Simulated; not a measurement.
# Cl-GeGe-Cl chair monolayer in a perpendicular field, part 2 of 4

Aim: how the Cl-GeGe-Cl chair monolayer screens a field along its normal, and what the field does to its bands. A positive field points along +c.

Plane-wave DFT, PBE-D3(BJ), built-in PAW (set soft_1); PAW set soft_1 (the session's first sound run).

So far. Step 2 (Relaxing the slab): The lattice constant a goes from 3.960 to 4.148 Å.

## (3) Atoms held, field 0

A sawtooth potential applies the field, turning back in the middle of the vacuum. With the dipole correction the typed value is the field outside the slab. The induced dipole is small, so the SCF threshold is tight.

The cell differs from the one that the last finished run ended in (c 41.440 → 23.051 Å).

Contents of input.yaml:

```yaml
crystal:
  lattice:
    - [4.1480176314, 0.0, 0.0]
    - [-2.0740088157, 3.5922886441, 0.0]
    - [0.0, 0.0, 23.0512088332]
  atoms:
    - { symbol: Cl, position: [0.6666666667, 0.3333333333, 0.3904350555] }
    - { symbol: Ge, position: [0.6666666667, 0.3333333333, 0.4849804454] }
    - { symbol: Ge, position: [0.3333333333, 0.6666666667, 0.5150195546] }
    - { symbol: Cl, position: [0.3333333333, 0.6666666667, 0.6095649445] }
kpoints:
  mp_grid: { grid: [12, 12, 1] }
  band_path:
    path: [[0, 0, 0], [0.5, 0, 0], [0.33333333, 0.33333333, 0], [0, 0, 0]]
    npoints: 16
hamiltonian:
  xc: pbe
  dispersion: d3bj
  pseudopotentials: { kind: paw, paw: { folder: soft_1 } }
scf:
  occupations: { method: fermi_dirac, width: 0.02585 }
  convergence: { dr2_threshold: 1.0e-10 }
efield:
  axis: 3
  dipole_correction: true
  ramp_position: 0.97
  ramp_width: 0.06
  amplitude: 0
output:
  dos: { projected: true, e_range: [-6, 5] }
  bader: true
  write_potential: true
  write_density: true
  volumetric_format: npy
  elf: true
```

The run is started by

```sh
$ dft run input.yaml --threads 4 --pin off --max-ram 6144MiB --backend cpu --events-out ev --progress --plain --runs-dir out
```

Numbers of over 12 decimals in the logs are rounded to 6 here.

Log:

```text
[...]
Crystal: 4 atoms, lattice volume = 343.483 Å³
Basis set: ecut = 420 eV, 6611 PW (Γ)
Bands: 26, of which v1, the nominal top of the filled ones, is band 21 counted from 1 (20 counted from 0)
Symmetry: 6 space group operations
k-points: 19 of 144 (time reversal used)
[...]
SCF iter   1: F=—  HF=-10752.084117 eV  |F-HF|=—  |Δ(HF+E_count)|=         —  Δρ=1.89e-2  dr2=1.45e0  ethr=3.10e-3  p=0.000 e·Å  D=7.14e-15 V/Å  ΔV_dip=-0.00 eV  dr2_dipole=2.12e-8  V_vac-E_F(+/−)=6.00/6.00 eV  ⟨swp⟩=8.9  Hψ=2765  notcnv=0
efield: sawtooth ramp at fractional position 0.9700 (set: `efield.ramp_position`, or a place that a band, a saddle search or an elastic batch's reference lends), width 0.0600; the density the first Hamiltonian is built on has a dipole p = 0.000 e·Å; the dipole correction subtracts the counter field D = 7.14e-15 V/Å, which shifts the + side's vacuum level by -0.00 eV against the − side's; the planar-averaged density in the ramp window peaks in size at 3.2e-8 e/Å³
[...]
SCF iter   2: F=—  HF=-10751.807362 eV  |F-HF|=—  |Δ(HF+E_count)|=   2.77e-1  Δρ=9.50e-3  dr2=2.53e-1  ethr=3.10e-3  p=0.000 e·Å  D=4.48e-5 V/Å  ΔV_dip=-0.00 eV  dr2_dipole=8.36e-8  V_vac-E_F(+/−)=6.52/6.52 eV  ⟨swp⟩=3.2  Hψ=910  notcnv=0  defer=18
[...]
SCF iter  12: F=-10751.791830 eV  HF=-10751.791830 eV  |F-HF|=1.09e-11  |Δ(HF+E_count)|=  1.75e-10  Δρ=1.24e-7  dr2=4.94e-11  ethr=1.00e-12  p=0.000 e·Å  D=1.58e-8 V/Å  ΔV_dip=-0.00 eV  dr2_dipole=9.10e-14  V_vac-E_F(+/−)=6.08/6.08 eV  ⟨swp⟩=11.1  Hψ=1795  notcnv=0
SCF 1 converged in 12 iterations: F = -10751.791830 eV  dr2 = 4.94e-11
[...]
NSCF: frozen V_eff on 49 k-points
efield: sawtooth ramp at fractional position 0.9700 (kept from the solve that this one continues, or follows in the run), width 0.0600; the density the first Hamiltonian is built on has a dipole p = 0.000 e·Å; the dipole correction subtracts the counter field D = 1.58e-8 V/Å, which shifts the + side's vacuum level by -0.00 eV against the − side's; the planar-averaged density in the ramp window peaks in size at 3.8e-8 e/Å³
[...]
SCF converged after 12 iterations
Free energy (F): -10751.791830 eV
[...]
Internal energy: -10751.791648 eV  (E = F + TS)
E sigma→0 (E₀):  -10751.791739 eV
Entropy (-TS):   -0.000182 eV (-0.045 meV/atom)
Fermi energy:    -2.940477 eV
Dipole field:    D = 0.000000 V/Å  (p = 0.000001 e·Å, saw-weighted, corrected)
Work function:   Φ+ = 6.0824 eV   Φ− = 6.0823 eV
Levels:          The Fermi level and band energies are counted from a zero that moves with the ramp; work functions are not
[...]
--- Band table (eV; the first three rows and the last of 19) ---
  k-point 0: bands = [... 17 lower, -5.1847, -5.1847, -3.0323, -3.0323, -2.8689, -0.9796, 0.7387, 0.7387, ... 1 higher]
  k-point 1: bands = [... 17 lower, -5.2372, -5.1944, -3.8845, -3.1348, -1.9240, -0.9124, 0.6918, 0.9898, ... 1 higher]
  k-point 2: bands = [... 17 lower, -5.3722, -5.2231, -4.5402, -3.3645, -1.2530, -0.7349, 0.9426, 1.6407, ... 1 higher]
  k-point 18: bands = [... 17 lower, -5.8057, -5.4446, -5.4446, -4.7339, 0.6996, 0.6996, 2.5938, 2.6618, ... 1 higher]
--- Bader charges: 4 sites ---
  site symbol  charge [e]  shift [e]
     0     Cl     -0.4944     0.0048
     1     Ge      0.4944     0.0048
     2     Ge      0.4944     0.0048
     3     Cl     -0.4944     0.0048
  estimated error of the sums over rays = 2.2e-4 e
```

It took 18 s on 4 threads of Arm Neoverse V2, shared host; peak memory 0.66 GiB; 69 s of CPU time.

This step gave:

* energy at zero smearing: -10751.7917 eV
* dipole along the normal: 6.18e-7 e·Å
* gap along the path: 0.1634 eV
* smallest direct gap along the path: 0.1634 eV
* ionisation energy, upper face: 6.174 eV
* electron affinity, upper face: 6.011 eV
* gap, the smaller of path and mesh: 0.1634 eV

Running mean over a fixed 2.7 Å (it still follows the layers) of the planar mean; the ramp of the sawtooth is left out. The electron's electrostatic potential energy less the Fermi level by z:

```
z (Å)  electron's electrostatic potential energy less the Fermi level (eV)
  3.5                                                                 6.08
  4.0                                                                 6.08
  4.5                                                                 6.08
  5.0                                                                 6.08
  5.5                                                                 6.08
  6.0                                                                 6.07
  6.5                                                                 6.03
  7.0                                                                 5.73
  7.5                                                                 4.72
  8.0                                                                 3.44
  8.5                                                                 2.58
  9.0                                                                 1.88
  9.5                                                                0.568
 10.0                                                               -0.920
 10.5                                                                -2.08
 11.0                                                                -2.85
 11.5                                                                -3.34
 12.0                                                                -2.93
 12.5                                                                -2.17
 13.0                                                                -1.06
 13.5                                                                0.409
 14.0                                                                 1.78
 14.5                                                                 2.52
 15.0                                                                 3.32
 15.5                                                                 4.59
 16.0                                                                 5.67
 16.5                                                                 6.01
 17.0                                                                 6.07
 17.5                                                                 6.08
 18.0                                                                 6.08
 18.5                                                                 6.08
 19.0                                                                 6.08
 19.5                                                                 6.08
 20.0                                                                 6.08
```

The density of states has structure finer than the step of the table below, so its rows give means over 0.25 eV, whole bins alone (the curve runs from -6 to 2.05 eV). Peaks (eV: height): -4.400: 6.62, -4.040: 9.24, -3.900: 10.2, -2.830: 17.3, -2.550: 22.0, -2.420: 15.4.

Table of density of states by energy, zero at the Fermi level of the run, which the smearing sets inside the gap; means over each step:

| energy (eV) | density of states (states/eV a cell) |
| --- | --- |
| -4.75 | 0 |
| -4.50 | 0.960 |
| -4.25 | 4.04 |
| -4.00 | 5.51 |
| -3.75 | 5.10 |
| -3.50 | 2.48 |
| -3.25 | 2.70 |
| -3.00 | 1.85 |
| -2.75 | 6.93 |
| -2.50 | 11.5 |
| -2.25 | 5.50 |
| -2.00 | 0.979 |
| -1.75 | 1.20 |
| -1.50 | 1.67 |
| -1.25 | 1.81 |
| -1.00 | 2.20 |
| -0.75 | 1.15 |
| -0.50 | 0.772 |
| -0.25 | 0.555 |
| 0.00 | 0.0231 |
| 0.25 | 0.0167 |
| 0.50 | 0.0400 |
| 0.75 | 0.0634 |
| 1.00 | 0.105 |
| 1.25 | 0.199 |
| 1.50 | 0.853 |
| 1.75 | 1.57 |

Projected DOS per atom over height of the atomic layer and energy from the Fermi level. Layers: Cl Ge Ge Cl from below.

Ten even steps from '_' (0.00 states/eV) to '@' (4.53 states/eV), each cell a mean:
```
__....__
________
________
________
________
________
________
________
........
..____..
________
::____::
@@____@@
==____==
........
::....::
--::::--
........
________
________
________
________
```
Columns: height of the atomic layer (Å) from 9 to 14.1 (not evenly spaced); rows upwards: energy from the Fermi level (eV) from -5.96 to 2.05.

The electronic bands at the labelled points (eV, zero at the Fermi level of the run, which the smearing sets inside the gap):

```csv
point,band 18,band 19,band 20,band 21,band 22,band 23,band 24,band 25
Γ,-2.24,-2.24,-0.09,-0.09,0.07,1.96,3.68,3.68
halfway,-2.59,-2.32,-2.04,-0.66,1.72,2.46,4.66,5.42
M,-2.83,-2.59,-2.41,-1.00,1.33,3.24,3.93,6.77
halfway,-2.84,-2.51,-2.49,-1.50,2.77,3.52,3.92,5.93
K,-2.87,-2.50,-2.50,-1.79,3.64,3.64,5.53,5.60
halfway,-2.54,-2.49,-2.09,-1.05,2.56,2.90,3.80,5.30
Γ,-2.24,-2.24,-0.09,-0.09,0.07,1.96,3.68,3.68
```

Electrostatic potential energy in the ca plane at fractional y = 0.333, with atoms of Cl and Ge within 0.2 Å of it. With pseudopotentials it is smooth inside the atoms' cores, unlike the true potential.

Values in eV, 6 rows by 16 columns, each cell a mean:
```
  3   3   3   3   3   3  -4  -7  -7 -13  -2   2   3   3   3   3
  3   3   3   3   3   2 -20 -24 -19 -23  -6   2   3   3   3   3
  3   3   3   3   3   2 -17 -21 -17 -23  -5   2   3   3   3   3
  3   3   3   3   3   3   0  -2  -4  -8  -1   2   3   3   3   3
  3   3   3   3   3   3   3   2   0  -3  -2   1   1   3   3   3
  3   3   3   3   3   3   3   2   0  -3  -2   1   2   3   3   3
```
Columns run along c (16.0 Å, from fractional 0.09 to 0.78 of the cell; values clipped at the 3rd and 97th percentile), rows up along a (4.1 Å). Atoms in or near the plane, at fractional coordinates: Cl at (0.39, 0.67), Ge at (0.48, 0.67).

Valence density in the ca plane at fractional y = 0.333, with atoms of Cl and Ge within 0.2 Å of it. It is the smooth field of the valence electrons, not physical close to the nuclei.

Values in e/Å³, 6 rows by 16 columns, each cell a mean:
```
 0  0  0  0  0  0  0  1  0  1  0  0  0  0  0  0
 0  0  0  0  0  0  1  1  3 13  0  0  0  0  0  0
 0  0  0  0  0  0  1  1  2  7  0  0  0  0  0  0
 0  0  0  0  0  0  0  0  0  0  0  0  0  0  0  0
 0  0  0  0  0  0  0  0  0  0  0  0  0  0  0  0
 0  0  0  0  0  0  0  0  0  0  0  0  0  0  0  0
```
Columns run along c (16.0 Å, from fractional 0.09 to 0.78 of the cell), rows up along a (4.1 Å). Atoms in or near the plane, at fractional coordinates: Cl at (0.39, 0.67), Ge at (0.48, 0.67).

ELF in the ca plane at fractional y = 0.333, with atoms of Cl and Ge within 0.2 Å of it. It is the smooth field of the valence electrons, not physical close to the nuclei.

Values, 6 rows by 16 columns, each cell a mean:
```
0.00 0.00 0.00 0.00 0.01 0.24 0.79 0.74 0.35 0.56 0.31 0.13 0.24 0.05 0.00 0.00
0.00 0.00 0.00 0.00 0.01 0.33 0.75 0.63 0.39 0.33 0.30 0.01 0.01 0.00 0.00 0.00
0.00 0.00 0.00 0.00 0.01 0.32 0.80 0.72 0.39 0.34 0.30 0.02 0.03 0.00 0.00 0.00
0.00 0.00 0.00 0.00 0.01 0.18 0.71 0.64 0.30 0.61 0.30 0.23 0.40 0.09 0.00 0.00
0.00 0.00 0.00 0.00 0.00 0.01 0.10 0.08 0.13 0.51 0.28 0.51 0.73 0.23 0.01 0.00
0.00 0.00 0.00 0.00 0.00 0.04 0.25 0.21 0.16 0.56 0.29 0.46 0.69 0.20 0.01 0.00
```
Columns run along c (16.0 Å, from fractional 0.09 to 0.78 of the cell), rows up along a (4.1 Å). Atoms in or near the plane, at fractional coordinates: Cl at (0.39, 0.67), Ge at (0.48, 0.67).

The gap is 0.16 eV, with the valence edge 6.17 eV and the conduction edge 6.01 eV under the upper vacuum level.

## (4) Single point, field 0.1 V/Å

Changes to input.yaml since step 3:

```diff
@@ -25,8 +25,6 @@
   dipole_correction: true
-  ramp_position: 0.97
-  ramp_width: 0.06
-  amplitude: 0
+  ramp_position: 0.9445
+  ramp_width: 0.1111
+  amplitude: 0.1
 output:
-  dos: { projected: true, e_range: [-6, 5] }
-  bader: true
   write_potential: true
@@ -34,2 +32 @@
   volumetric_format: npy
-  elf: true
```

Log:

```text
[...]
Crystal: 4 atoms, lattice volume = 343.483 Å³
Basis set: ecut = 420 eV, 6611 PW (Γ)
Bands: 26, of which v1, the nominal top of the filled ones, is band 21 counted from 1 (20 counted from 0)
Symmetry: 6 space group operations
k-points: 19 of 144 (time reversal used)
[...]
k-point 0: bands = [... 17 lower, -5.1822, -5.1822, -3.0325, -3.0325, -2.8692, -0.9804, 0.7384, 0.7384, ... 1 higher]
  k-point 1: bands = [... 17 lower, -5.2361, -5.1922, -3.8845, -3.1350, -1.9243, -0.9132, 0.6915, 0.9895, ... 1 higher]
  k-point 2: bands = [... 17 lower, -5.3726, -5.2216, -4.5397, -3.3646, -1.2533, -0.7356, 0.9421, 1.6404, ... 1 higher]
  k-point 18: bands = [... 17 lower, -5.8067, -5.4715, -5.4178, -4.7334, 0.6879, 0.7105, 2.5932, 2.6560, ... 1 higher]
[key lines of the parts left out:]
SCF converged after 12 iterations
Free energy (F): -10751.794188 eV
Fermi energy:    -2.940727 eV
Dipole field:    D = 0.024849 V/Å  (p = 0.047168 e·Å, saw-weighted, corrected)
```

Wall time 8.2 s (4 threads); peak memory 0.6 GiB.

The dipole is 0.0472 e·Å, and the gap 0.163 eV.

## (5) Atoms held, field -0.1 V/Å

Changes to input.yaml since step 4:

```diff
@@ -27,3 +27,3 @@
   ramp_width: 0.1111
-  amplitude: 0.1
+  amplitude: -0.1
 output:
```

Log:

```text
[...]
Crystal: 4 atoms, lattice volume = 343.483 Å³
Basis set: ecut = 420 eV, 6611 PW (Γ)
Bands: 26, of which v1, the nominal top of the filled ones, is band 21 counted from 1 (20 counted from 0)
Symmetry: 6 space group operations
k-points: 19 of 144 (time reversal used)
[...]
k-point 0: bands = [... 17 lower, -5.1820, -5.1820, -3.0323, -3.0323, -2.8690, -0.9802, 0.7386, 0.7386, ... 1 higher]
  k-point 1: bands = [... 17 lower, -5.2359, -5.1920, -3.8843, -3.1348, -1.9241, -0.9130, 0.6916, 0.9896, ... 1 higher]
  k-point 2: bands = [... 17 lower, -5.3724, -5.2214, -4.5395, -3.3644, -1.2531, -0.7354, 0.9423, 1.6406, ... 1 higher]
  k-point 18: bands = [... 17 lower, -5.8065, -5.4713, -5.4177, -4.7332, 0.6880, 0.7106, 2.5934, 2.6562, ... 1 higher]
[key lines of the parts left out:]
SCF converged after 12 iterations
Free energy (F): -10751.794188 eV
Fermi energy:    -2.940554 eV
Dipole field:    D = -0.024849 V/Å  (p = -0.047168 e·Å, saw-weighted, corrected)
```

It took 8.2 s on 4 threads; peak memory 0.61 GiB.

The dipole is -0.0472 e·Å, and the gap 0.163 eV.

## (6) Single point, field 0.2 V/Å

Changes to input.yaml since step 5:

```diff
@@ -27,3 +27,3 @@
   ramp_width: 0.1111
-  amplitude: -0.1
+  amplitude: 0.2
 output:
```

Log:

```text
[...]
Crystal: 4 atoms, lattice volume = 343.483 Å³
Basis set: ecut = 420 eV, 6611 PW (Γ)
Bands: 26, of which v1, the nominal top of the filled ones, is band 21 counted from 1 (20 counted from 0)
Symmetry: 6 space group operations
k-points: 19 of 144 (time reversal used)
[...]
k-point 0: bands = [... 17 lower, -5.1747, -5.1747, -3.0329, -3.0329, -2.8700, -0.9828, 0.7377, 0.7377, ... 1 higher]
  k-point 1: bands = [... 17 lower, -5.2325, -5.1857, -3.8845, -3.1354, -1.9251, -0.9155, 0.6906, 0.9887, ... 1 higher]
  k-point 2: bands = [... 17 lower, -5.3736, -5.2170, -4.5381, -3.3648, -1.2541, -0.7377, 0.9410, 1.6396, ... 1 higher]
  k-point 18: bands = [... 17 lower, -5.8093, -5.4982, -5.3910, -4.7316, 0.6753, 0.7206, 2.5917, 2.6495, ... 1 higher]
[key lines of the parts left out:]
SCF converged after 12 iterations
Free energy (F): -10751.801263 eV
Fermi energy:    -2.941307 eV
Dipole field:    D = 0.049699 V/Å  (p = 0.094340 e·Å, saw-weighted, corrected)
```

Wall time 8.2 s (4 threads); peak memory 0.61 GiB.

The dipole is 0.0943 e·Å, and the gap 0.163 eV.

## (7) Atoms held, field -0.2 V/Å

Changes to input.yaml since step 6:

```diff
@@ -27,3 +27,3 @@
   ramp_width: 0.1111
-  amplitude: 0.2
+  amplitude: -0.2
 output:
```

Log:

```text
[...]
Crystal: 4 atoms, lattice volume = 343.483 Å³
Basis set: ecut = 420 eV, 6611 PW (Γ)
Bands: 26, of which v1, the nominal top of the filled ones, is band 21 counted from 1 (20 counted from 0)
Symmetry: 6 space group operations
k-points: 19 of 144 (time reversal used)
[...]
k-point 0: bands = [... 17 lower, -5.1743, -5.1743, -3.0326, -3.0326, -2.8696, -0.9824, 0.7380, 0.7380, ... 1 higher]
  k-point 1: bands = [... 17 lower, -5.2321, -5.1853, -3.8841, -3.1350, -1.9247, -0.9151, 0.6910, 0.9891, ... 1 higher]
  k-point 2: bands = [... 17 lower, -5.3733, -5.2167, -4.5377, -3.3644, -1.2537, -0.7373, 0.9414, 1.6400, ... 1 higher]
  k-point 18: bands = [... 17 lower, -5.8090, -5.4978, -5.3906, -4.7312, 0.6757, 0.7209, 2.5921, 2.6499, ... 1 higher]
[key lines of the parts left out:]
SCF converged after 12 iterations
Free energy (F): -10751.801263 eV
Fermi energy:    -2.940960 eV
Dipole field:    D = -0.049699 V/Å  (p = -0.094340 e·Å, saw-weighted, corrected)
```

Run time: 8.4 s. Hardware: 4 threads; peak memory 0.6 GiB.

The dipole is -0.0943 e·Å, and the gap 0.163 eV.

## (8) Atoms held, field 0.35 V/Å

Changes to input.yaml since step 7:

```diff
@@ -25,6 +25,8 @@
   dipole_correction: true
-  ramp_position: 0.9445
-  ramp_width: 0.1111
-  amplitude: -0.2
+  ramp_position: 0.9191
+  ramp_width: 0.1619
+  amplitude: 0.35
 output:
+  dos: { projected: true, e_range: [-6, 5] }
+  bader: true
   write_potential: true
@@ -32 +34,2 @@
   volumetric_format: npy
+  elf: true
```

Log:

```text
[...]
Crystal: 4 atoms, lattice volume = 343.483 Å³
Basis set: ecut = 420 eV, 6611 PW (Γ)
Bands: 26, of which v1, the nominal top of the filled ones, is band 21 counted from 1 (20 counted from 0)
Symmetry: 6 space group operations
k-points: 19 of 144 (time reversal used)
[...]
k-point 2: bands = [... 17 lower, -5.3763, -5.2050, -4.5336, -3.3652, -1.2561, -0.7433, 0.9379, 1.6377, ... 1 higher]
  k-point 18: bands = [... 17 lower, -5.8164, -5.5377, -5.3507, -4.7266, 0.6551, 0.7343, 2.5876, 2.6387, ... 1 higher]
--- Bader charges: 4 sites ---
  site symbol  charge [e]  shift [e]
     0     Cl     -0.5145     0.0047
     1     Ge      0.4889     0.0047
     2     Ge      0.4994     0.0048
     3     Cl     -0.4738     0.0048
  estimated error of the sums over rays = 2.1e-4 e
[key lines of the parts left out:]
SCF converged after 12 iterations
Free energy (F): -10751.820723 eV
Fermi energy:    -2.942790 eV
Dipole field:    D = 0.086989 V/Å  (p = 0.165124 e·Å, saw-weighted, corrected)
```

It took 18 s on 4 threads; peak memory 0.64 GiB.

The dipole is 0.165 e·Å, and the gap 0.162 eV.

(Continued in part 3 of 4.)

[Logs are printed without paths, hosts, clocks, repeated set-up lines and the standing remarks that a program may print on its own settings, such as how far it seeks lower states.]

[Hosts, paths, dates, database ids (printed as entryN), source tags and the programs' standing remarks are cut or masked in the printed files.]

[Maps of the electrostatic potential energy from the program leave out the sawtooth potential of an applied field or a dipole correction, so their vacuum need not be flat; planar profiles and work functions include it.]

[The density of states shown here was stored with 400 of the rows of the run's finer table, so its peaks can read low, often by over a quarter, or be missed, and its means over a window can be off by a tenth or more.]
